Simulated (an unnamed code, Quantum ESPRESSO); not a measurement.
# 2H-TaSSe, 1 layer: response to a perpendicular field, part 4 of 6

Aim: how 2H-TaSSe, 1 layer screens a field along its normal, and what the field does to its bands.

Quantum ESPRESSO 7.5; plane-wave DFT, PBE, GBRV ultrasoft pseudopotentials; geometry and cross-check by the unnamed code with PAW datasets.

So far. Step 6 (Self-consistent run: field 0.1 V/Å): The dipole goes from -0.0140 to 0.0156 e Å, 0.2952 e Å per V/Å. Step 7 (Potential by pp.x): The slope in the vacuum is 0.100 eV/Å for an applied 0.10 V/Å, as it should be.

## (8) SCF with pw.x: field 0.2 V/Å

f2.in reads:

```
&control
  prefix = 'f2'
  outdir = './out'
  pseudo_dir = './pseudo'
  calculation = 'scf'
  tprnfor = .true.
  tefield = .true.
  dipfield = .true.
/
&system
  ibrav = 0
  nat = 3
  ntyp = 3
  ecutwfc = 40
  ecutrho = 200
  occupations = 'smearing'
  smearing = 'fd'
  degauss = 0.004
  edir = 3
  emaxpos = 0.97
  eopreg = 0.04
  eamp = 0.00388938
/
&electrons
  conv_thr = 1e-09
  mixing_beta = 0.4
  electron_maxstep = 120
  mixing_mode = 'plain'
  startingpot = 'file'
/
ATOMIC_SPECIES
  Se  78.9710  se_pbe_v1.uspp.F.UPF
  Ta  180.9479  ta_pbe_v1.uspp.F.UPF
  S   32.0600  s_pbe_v1.4.uspp.F.UPF
CELL_PARAMETERS angstrom
  3.40645502564824 0.00000000000000 0.00000000000000
  -1.70322751282412 2.95007658906055 0.00000000000000
  0.00000000000000 0.00000000000000 20.62453841440000
ATOMIC_POSITIONS crystal
  Se  0.333333333333 0.666666666667 0.421639281170
  Ta  -0.000000000000 -0.000000000000 0.505313198935
  S   0.333333333333 0.666666666667 0.578415094595
K_POINTS automatic
  12 12 1 0 0 0
```

On the command line:

```bash
$ cp -r out/f0.save out/f2.save
$ OMP_NUM_THREADS=1 mpirun -n 4 pw.x -nk 4 -in f2.in > f2.out
```

Log:

```text
[banner, memory and clock lines left out]
Program PWSCF v.7.5 starts
[...]
number of electrons       =        25.00
     number of Kohn-Sham states=           17
     kinetic-energy cutoff     =      40.0000  Ry
     charge density cutoff     =     200.0000  Ry
[...]
number of k points=    74  Fermi-Dirac smearing, width (Ry)=  0.0040
[...]
Dense  grid:    66913 G-vectors     FFT dimensions: (  30,  30, 180)
[...]
The initial density is read from file :
[...]
negative rho (up, down):  9.656E-02 0.000E+00
[...]
Starting wfcs are   21 randomized atomic wfcs
[...]
negative rho (up, down):  9.655E-02 0.000E+00
[...]
estimated scf accuracy    <       0.03987433 Ry
[...]
negative rho (up, down):  9.655E-02 0.000E+00
[...]
estimated scf accuracy    <       0.52845604 Ry
[...]
negative rho (up, down):  9.654E-02 0.000E+00
[...]
estimated scf accuracy    <       0.00117596 Ry
[...]
negative rho (up, down):  9.655E-02 0.000E+00
[...]
estimated scf accuracy    <       0.00013450 Ry
[...]
negative rho (up, down):  9.655E-02 0.000E+00
[...]
estimated scf accuracy    <       0.00000495 Ry
[...]
negative rho (up, down):  9.656E-02 0.000E+00
[...]
estimated scf accuracy    <       0.00000026 Ry
[...]
negative rho (up, down):  9.656E-02 0.000E+00
[...]
estimated scf accuracy    <       0.00000015 Ry
[...]
negative rho (up, down):  9.656E-02 0.000E+00
[...]
estimated scf accuracy    <       0.00000001 Ry
[...]
negative rho (up, down):  9.656E-02 0.000E+00
[...]
Computed dipole along edir(3) :
        Dipole                0.0852 Ry au,          0.2165 Debye
        Dipole field          0.0008 Ry au,
        E field amplitude [Ha a.u.]:  3.8894E-03
        Potential amp.        0.2338 Ry
        Total length         37.4157 bohr
[...]
the Fermi energy is    -1.0387 ev
!    total energy              =    -209.78712469 Ry
     estimated scf accuracy    <          7.6E-10 Ry
     smearing contrib. (-TS)   =      -0.00181114 Ry
     internal energy E=F+TS    =    -209.78531355 Ry
[...]
one-electron contribution =    -918.26121128 Ry
     hartree contribution      =     458.83311971 Ry
     xc contribution           =     -80.40116659 Ry
     ewald contribution        =     330.04454209 Ry
     electric field correction =      -0.00059749 Ry
     convergence has been achieved in   9 iterations
     negative rho (up, down):  9.656E-02 0.000E+00
[...]
Total force =     0.001967     Total SCF correction =     0.000184
[...]
```

This step gave:

* free energy: -2854.2992 eV
* energy at zero smearing: -2854.2869 eV
* Fermi energy: -1.039 eV
* dipole along the normal: 0.04507 e·Å

The dipole goes from -0.0140 to 0.0451 e Å, 0.2952 e Å per V/Å.

## (9) Potential by pp.x

f2.pot.in reads:

```
&inputpp
  prefix = 'f2'
  outdir = './out'
  filplot = 'f2.pot.dat'
  plot_num = 11
/
```

On the command line:

```bash
$ OMP_NUM_THREADS=1 mpirun -n 4 pp.x -in f2.pot.in > f2.pot.out
```

Read from the output:

| Quantity | Value |
| --- | --- |
| slope of the potential above | 0.2000 eV/Å |
| upper vacuum line continued to the top atoms, over the Fermi level | 5.526 eV |
| slope of the potential below | 0.2000 eV/Å |
| lower vacuum line continued to the bottom atoms, over the Fermi level | 5.691 eV |

The slope in the vacuum is 0.200 eV/Å for an applied 0.20 V/Å, as it should be.

## (10) Bands along a path: field 0.2 V/Å

f2.bands.in reads:

```
&control
  prefix = 'f2.bands'
  outdir = './out'
  pseudo_dir = './pseudo'
  calculation = 'bands'
  tefield = .true.
  dipfield = .true.
/
&system
  ibrav = 0
  nat = 3
  ntyp = 3
  ecutwfc = 40
  ecutrho = 200
  occupations = 'smearing'
  smearing = 'fd'
  degauss = 0.004
  edir = 3
  emaxpos = 0.97
  eopreg = 0.04
  eamp = 0.00388938
  nbnd = 18
/
&electrons
  conv_thr = 1e-07
  mixing_beta = 0.4
  electron_maxstep = 120
  mixing_mode = 'local-TF'
/
ATOMIC_SPECIES
  Se  78.9710  se_pbe_v1.uspp.F.UPF
  Ta  180.9479  ta_pbe_v1.uspp.F.UPF
  S   32.0600  s_pbe_v1.4.uspp.F.UPF
CELL_PARAMETERS angstrom
  3.40645502564824 0.00000000000000 0.00000000000000
  -1.70322751282412 2.95007658906055 0.00000000000000
  0.00000000000000 0.00000000000000 20.62453841440000
ATOMIC_POSITIONS crystal
  Se  0.333333333333 0.666666666667 0.421639281170
  Ta  -0.000000000000 -0.000000000000 0.505313198935
  S   0.333333333333 0.666666666667 0.578415094595
K_POINTS crystal_b
4
  0.0000000000 0.0000000000 0.0000000000 14
  0.5000000000 0.0000000000 0.0000000000 14
  0.3333333333 0.3333333333 0.0000000000 14
  0.0000000000 0.0000000000 0.0000000000 1
```

On the command line:

```bash
$ cp -r out/f2.save out/f2.bands.save
$ cp out/f2.xml out/f2.bands.xml
$ OMP_NUM_THREADS=1 mpirun -n 4 pw.x -nk 4 -in f2.bands.in > f2.bands.out
```

Log:

```text
[banner, memory and clock lines left out]
Program PWSCF v.7.5 starts
[citation notice left out]

[...]
bravais-lattice index     =            0
     lattice parameter (alat)  =       6.4373  a.u.
     unit-cell volume          =    1398.6749 (a.u.)^3
     number of atoms/cell      =            3
     number of atomic types    =            3
     number of electrons       =        25.00
     number of Kohn-Sham states=           18
     kinetic-energy cutoff     =      40.0000  Ry
     charge density cutoff     =     200.0000  Ry
     Exchange-correlation=  SLA  PW   PBX  PBC
                           (   1   4   3   4   0   0   0)

[...]
PseudoPot. # 1 for Se read from file:
     ./pseudo/se_pbe_v1.uspp.F.UPF
     Pseudo is Ultrasoft + core correction, Zval =  6.0
     Generated by new atomic code, or converted to UPF format
     Using radial grid of  877 points,  6 beta functions with:
                l(1) =   0
                l(2) =   0
                l(3) =   1
                l(4) =   1
                l(5) =   2
                l(6) =   2
     Q(r) pseudized with  8 coefficients,  rinner =    1.300   1.300   1.300
                                                       1.300   1.300

     PseudoPot. # 2 for Ta read from file:
     ./pseudo/ta_pbe_v1.uspp.F.UPF
     Pseudo is Ultrasoft + core correction, Zval = 13.0
     Generated by new atomic code, or converted to UPF format
     Using radial grid of  921 points,  7 beta functions with:
                l(1) =   0
                l(2) =   0
                l(3) =   1
                l(4) =   1
                l(5) =   2
                l(6) =   2
                l(7) =   3
     Q(r) pseudized with  6 coefficients,  rinner =    1.300   1.300   1.300
                                                       1.300   1.300   1.300
                                                       1.300

     PseudoPot. # 3 for S  read from file:
     ./pseudo/s_pbe_v1.4.uspp.F.UPF
     Pseudo is Ultrasoft + core correction, Zval =  6.0
     Generated by new atomic code, or converted to UPF format
     Using radial grid of  907 points,  6 beta functions with:
                l(1) =   0
                l(2) =   0
                l(3) =   1
                l(4) =   1
                l(5) =   2
                l(6) =   2
     Q(r) pseudized with  8 coefficients,  rinner =    1.300   1.300   1.300
                                                       1.300   1.300

     atomic species   valence    mass     pseudopotential
     Se                6.00    78.97100     Se( 1.00)
     Ta               13.00   180.94790     Ta( 1.00)
     S                 6.00    32.06000     S ( 1.00)

     No symmetry found

[...]
number of k points=    43  Fermi-Dirac smearing, width (Ry)=  0.0040
[...]
Dense  grid:    66913 G-vectors     FFT dimensions: (  30,  30, 180)

     Smooth grid:    47743 G-vectors     FFT dimensions: (  25,  25, 160)

     The potential is recalculated from file :
     ./out/f2.bands.save/charge-density

     negative rho (up, down):  9.656E-02 0.000E+00

     Adding external electric field

     Computed dipole along edir(3) :
        Dipole                0.0852 Ry au,          0.2165 Debye
        Dipole field          0.0008 Ry au,

        E field amplitude [Ha a.u.]:  3.8894E-03
        Potential amp.        0.2338 Ry
        Total length         37.4157 bohr

     Starting wfcs are   21 randomized atomic wfcs

     Band Structure Calculation
     Davidson diagonalization with overlap

     ethr =  4.00E-10,  avg # of iterations = 49.6

     End of band structure calculation

          k = 0.0000 0.0000 0.0000 (  6031 PWs)   bands (ev):

   -69.2112 -35.6720 -35.5889 -35.5889 -15.0896 -13.7337  -6.5491  -3.5121
    -3.5121  -2.7027  -1.9701  -1.9701  -0.1152   2.1308   2.1308   2.2607
     2.2607   3.0173

          k = 0.0357 0.0206 0.0000 (  6031 PWs)   bands (ev):

   -69.2111 -35.6714 -35.5919 -35.5896 -15.0728 -13.7274  -6.5278  -3.5734
    -3.5025  -2.7250  -1.9948  -1.9838  -0.1311   2.0910   2.1642   2.2171
     2.2498   3.0814

[...]
```

Band numbers count within the set of bands kept for display. The electronic bands at the labelled points (eV, zero at the Fermi level; # counts the bands kept):

```tsv
point	#3	#4	#5	#6	#7	#8	#9	#10
Γ	-2.47	-1.66	-0.93	-0.93	0.92	3.17	3.17	3.30
halfway	-3.04	-2.41	-1.33	-1.33	-0.02	2.72	2.94	3.53
M	-3.73	-2.85	-1.57	-1.04	-0.32	3.29	3.57	4.10
halfway	-3.66	-2.94	-2.37	-1.60	0.17	2.86	3.85	4.32
K	-3.84	-3.45	-2.78	-1.75	0.60	2.16	3.94	4.34
halfway	-3.25	-2.79	-1.81	-1.09	-0.04	2.49	3.12	3.48
Γ	-2.47	-1.66	-0.93	-0.93	0.92	3.17	3.17	3.30
```

Upper empty bands that drop with the field can be states of the vacuum, held by the sawtooth; they depend on the cell's width.

## (11) Self-consistent run: field -0.2 V/Å

f3.in is the input of step 8 with these lines changed:

```diff
@@ -1,3 +1,3 @@
 &control
-  prefix = 'f2'
+  prefix = 'f3'
   outdir = './out'
@@ -21,3 +21,3 @@
   eopreg = 0.04
-  eamp = 0.00388938
+  eamp = -0.00388938
 /
```

On the command line:

```bash
$ cp -r out/f0.save out/f3.save
$ OMP_NUM_THREADS=1 mpirun -n 4 pw.x -nk 4 -in f3.in > f3.out
```

Log:

```text
[banner, memory and clock lines left out]
Program PWSCF v.7.5 starts
[...]
number of electrons       =        25.00
     number of Kohn-Sham states=           17
     kinetic-energy cutoff     =      40.0000  Ry
     charge density cutoff     =     200.0000  Ry
[...]
number of k points=    74  Fermi-Dirac smearing, width (Ry)=  0.0040
[...]
Dense  grid:    66913 G-vectors     FFT dimensions: (  30,  30, 180)
[...]
The initial density is read from file :
[...]
negative rho (up, down):  9.656E-02 0.000E+00
[...]
Starting wfcs are   21 randomized atomic wfcs
[...]
negative rho (up, down):  9.657E-02 0.000E+00
[...]
estimated scf accuracy    <       0.04198021 Ry
[...]
negative rho (up, down):  9.655E-02 0.000E+00
[...]
estimated scf accuracy    <       0.47006303 Ry
[...]
negative rho (up, down):  9.655E-02 0.000E+00
[...]
estimated scf accuracy    <       0.00087626 Ry
[...]
negative rho (up, down):  9.655E-02 0.000E+00
[...]
estimated scf accuracy    <       0.00003568 Ry
[...]
negative rho (up, down):  9.656E-02 0.000E+00
[...]
estimated scf accuracy    <       0.00001042 Ry
[...]
negative rho (up, down):  9.656E-02 0.000E+00
[...]
estimated scf accuracy    <       0.00000061 Ry
[...]
negative rho (up, down):  9.656E-02 0.000E+00
[...]
estimated scf accuracy    <       0.00000004 Ry
[...]
negative rho (up, down):  9.657E-02 0.000E+00
[...]
estimated scf accuracy    <          3.6E-09 Ry
[...]
negative rho (up, down):  9.657E-02 0.000E+00
[...]
estimated scf accuracy    <          2.5E-09 Ry
[...]
negative rho (up, down):  9.657E-02 0.000E+00
[...]
Computed dipole along edir(3) :
        Dipole               -0.1378 Ry au,         -0.3502 Debye
        Dipole field         -0.0012 Ry au,
        E field amplitude [Ha a.u.]: -3.8894E-03
        Potential amp.       -0.1984 Ry
        Total length         37.4157 bohr
[...]
the Fermi energy is    -1.0852 ev
!    total energy              =    -209.78753516 Ry
     estimated scf accuracy    <          2.0E-10 Ry
     smearing contrib. (-TS)   =      -0.00179414 Ry
     internal energy E=F+TS    =    -209.78574102 Ry
[...]
one-electron contribution =    -918.32901504 Ry
     hartree contribution      =     458.90165961 Ry
     xc contribution           =     -80.40202656 Ry
     ewald contribution        =     330.04454209 Ry
     electric field correction =      -0.00090112 Ry
     convergence has been achieved in  10 iterations
     negative rho (up, down):  9.657E-02 0.000E+00
[...]
Total force =     0.001862     Total SCF correction =     0.000052
[...]
```

Read from the output:

* free energy: -2854.3048 eV
* energy at zero smearing: -2854.2926 eV
* Fermi energy: -1.085 eV
* dipole along the normal: -0.07291 e·Å

The dipole goes from -0.0140 to -0.0729 e Å, 0.2947 e Å per V/Å.

## (12) Electrostatic potential

f3.pot.in reads:

```
&inputpp
  prefix = 'f3'
  outdir = './out'
  filplot = 'f3.pot.dat'
  plot_num = 11
/
```

On the command line:

```bash
$ OMP_NUM_THREADS=1 mpirun -n 4 pp.x -in f3.pot.in > f3.pot.out
```

Read from the output:

* slope of the potential above: -0.2000 eV/Å
* upper vacuum line continued to the top atoms, over the Fermi level: 5.919 eV
* slope of the potential below: -0.2000 eV/Å
* lower vacuum line continued to the bottom atoms, over the Fermi level: 5.253 eV

The slope in the vacuum is -0.200 eV/Å for an applied -0.20 V/Å, as it should be.

Each curve counts from the Fermi level of its own run.

The runs together. Table of potential energy by z:

```tsv
z (Å)	potential at 0 V/Å (eV)	potential at 0.1 V/Å (eV)	potential at 0.2 V/Å (eV)	potential at -0.2 V/Å (eV)
0	5.53	5.16	4.78	6.29
1	5.47	4.81	4.15	6.79
2	5.47	4.91	4.35	6.59
3	5.47	5.01	4.55	6.39
4	5.47	5.11	4.75	6.19
5	5.47	5.21	4.95	5.99
6	5.45	5.29	5.13	5.78
7	5.16	5.09	5.02	5.30
8	-0.870	-0.886	-0.902	-0.837
9	-11.5	-11.5	-11.5	-11.5
10	-5.90	-5.91	-5.91	-5.89
11	-5.91	-5.90	-5.90	-5.91
12	-10.9	-10.9	-10.9	-10.9
13	4.19	4.22	4.25	4.12
14	5.66	5.77	5.88	5.44
15	5.72	5.93	6.14	5.30
16	5.72	6.03	6.34	5.10
17	5.72	6.13	6.54	4.90
18	5.72	6.23	6.74	4.70
19	5.72	6.33	6.94	4.50
20	5.71	6.38	7.04	4.39
```

## (13) Bands along a path: field -0.2 V/Å

f3.bands.in is the input of step 10 with these lines changed:

```diff
@@ -1,3 +1,3 @@
 &control
-  prefix = 'f2.bands'
+  prefix = 'f3.bands'
   outdir = './out'
@@ -20,3 +20,3 @@
   eopreg = 0.04
-  eamp = 0.00388938
+  eamp = -0.00388938
   nbnd = 18
```

On the command line:

```bash
$ cp -r out/f3.save out/f3.bands.save
$ cp out/f3.xml out/f3.bands.xml
$ OMP_NUM_THREADS=1 mpirun -n 4 pw.x -nk 4 -in f3.bands.in > f3.bands.out
```

Log:

```text
[banner, memory and clock lines left out]
Program PWSCF v.7.5 starts
[citation notice left out]

[...]
bravais-lattice index     =            0
     lattice parameter (alat)  =       6.4373  a.u.
     unit-cell volume          =    1398.6749 (a.u.)^3
     number of atoms/cell      =            3
     number of atomic types    =            3
     number of electrons       =        25.00
     number of Kohn-Sham states=           18
     kinetic-energy cutoff     =      40.0000  Ry
     charge density cutoff     =     200.0000  Ry
     Exchange-correlation=  SLA  PW   PBX  PBC
                           (   1   4   3   4   0   0   0)

[...]
PseudoPot. # 1 for Se read from file:
     ./pseudo/se_pbe_v1.uspp.F.UPF
     Pseudo is Ultrasoft + core correction, Zval =  6.0
     Generated by new atomic code, or converted to UPF format
     Using radial grid of  877 points,  6 beta functions with:
                l(1) =   0
                l(2) =   0
                l(3) =   1
                l(4) =   1
                l(5) =   2
                l(6) =   2
     Q(r) pseudized with  8 coefficients,  rinner =    1.300   1.300   1.300
                                                       1.300   1.300

     PseudoPot. # 2 for Ta read from file:
     ./pseudo/ta_pbe_v1.uspp.F.UPF
     Pseudo is Ultrasoft + core correction, Zval = 13.0
     Generated by new atomic code, or converted to UPF format
     Using radial grid of  921 points,  7 beta functions with:
                l(1) =   0
                l(2) =   0
                l(3) =   1
                l(4) =   1
                l(5) =   2
                l(6) =   2
                l(7) =   3
     Q(r) pseudized with  6 coefficients,  rinner =    1.300   1.300   1.300
                                                       1.300   1.300   1.300
                                                       1.300

     PseudoPot. # 3 for S  read from file:
     ./pseudo/s_pbe_v1.4.uspp.F.UPF
     Pseudo is Ultrasoft + core correction, Zval =  6.0
     Generated by new atomic code, or converted to UPF format
     Using radial grid of  907 points,  6 beta functions with:
                l(1) =   0
                l(2) =   0
                l(3) =   1
                l(4) =   1
                l(5) =   2
                l(6) =   2
     Q(r) pseudized with  8 coefficients,  rinner =    1.300   1.300   1.300
                                                       1.300   1.300

     atomic species   valence    mass     pseudopotential
     Se                6.00    78.97100     Se( 1.00)
     Ta               13.00   180.94790     Ta( 1.00)
     S                 6.00    32.06000     S ( 1.00)

     No symmetry found

[...]
number of k points=    43  Fermi-Dirac smearing, width (Ry)=  0.0040
[...]
Dense  grid:    66913 G-vectors     FFT dimensions: (  30,  30, 180)

     Smooth grid:    47743 G-vectors     FFT dimensions: (  25,  25, 160)

     The potential is recalculated from file :
     ./out/f3.bands.save/charge-density

     negative rho (up, down):  9.657E-02 0.000E+00

     Adding external electric field

     Computed dipole along edir(3) :
        Dipole               -0.1378 Ry au,         -0.3502 Debye
        Dipole field         -0.0012 Ry au,

        E field amplitude [Ha a.u.]: -3.8894E-03
        Potential amp.       -0.1984 Ry
        Total length         37.4157 bohr

     Starting wfcs are   21 randomized atomic wfcs

     Band Structure Calculation
     Davidson diagonalization with overlap

     ethr =  4.00E-10,  avg # of iterations = 50.7

     End of band structure calculation

          k = 0.0000 0.0000 0.0000 (  6031 PWs)   bands (ev):

   -69.2522 -35.7129 -35.6301 -35.6301 -15.1284 -13.7767  -6.5962  -3.5653
    -3.5653  -2.7227  -2.0034  -2.0034  -0.1771   2.0917   2.0917   2.2183
     2.2183   3.1348

          k = 0.0357 0.0206 0.0000 (  6031 PWs)   bands (ev):

   -69.2520 -35.7123 -35.6331 -35.6308 -15.1116 -13.7704  -6.5749  -3.6265
    -3.5560  -2.7461  -2.0279  -2.0160  -0.1925   2.0596   2.1277   2.1676
     2.2046   3.2245

[...]
```

Band numbers count within the set of bands kept for display. The electronic bands at the labelled points (eV, zero at the Fermi level; # counts the bands kept):

```tsv
point	#3	#4	#5	#6	#7	#8	#9	#10
Γ	-2.48	-1.64	-0.92	-0.92	0.91	3.18	3.18	3.30
halfway	-3.02	-2.42	-1.31	-1.30	-0.02	2.75	2.95	3.50
M	-3.74	-2.86	-1.55	-1.03	-0.32	3.29	3.58	4.13
halfway	-3.67	-2.94	-2.35	-1.59	0.17	2.86	3.86	4.32
K	-3.83	-3.46	-2.77	-1.74	0.61	2.16	3.95	4.35
halfway	-3.24	-2.79	-1.80	-1.06	-0.04	2.52	3.14	3.45
Γ	-2.48	-1.64	-0.92	-0.92	0.91	3.18	3.18	3.30
```

Upper empty bands that drop with the field can be states of the vacuum, held by the sawtooth; they depend on the cell's width.

(Continued in part 5 of 6.)

[Logs are printed without paths, hosts, clocks, repeated set-up lines and the standing remarks that a program may print on its own settings, such as how far it seeks lower states.]

[Hosts, paths, dates, database ids (printed as entryN), source tags and the programs' standing remarks are cut or masked in the printed files.]

[Maps of the electrostatic potential energy from the unnamed code leave out the sawtooth potential of an applied field or a dipole correction, so their vacuum need not be flat; planar profiles and work functions include it.]
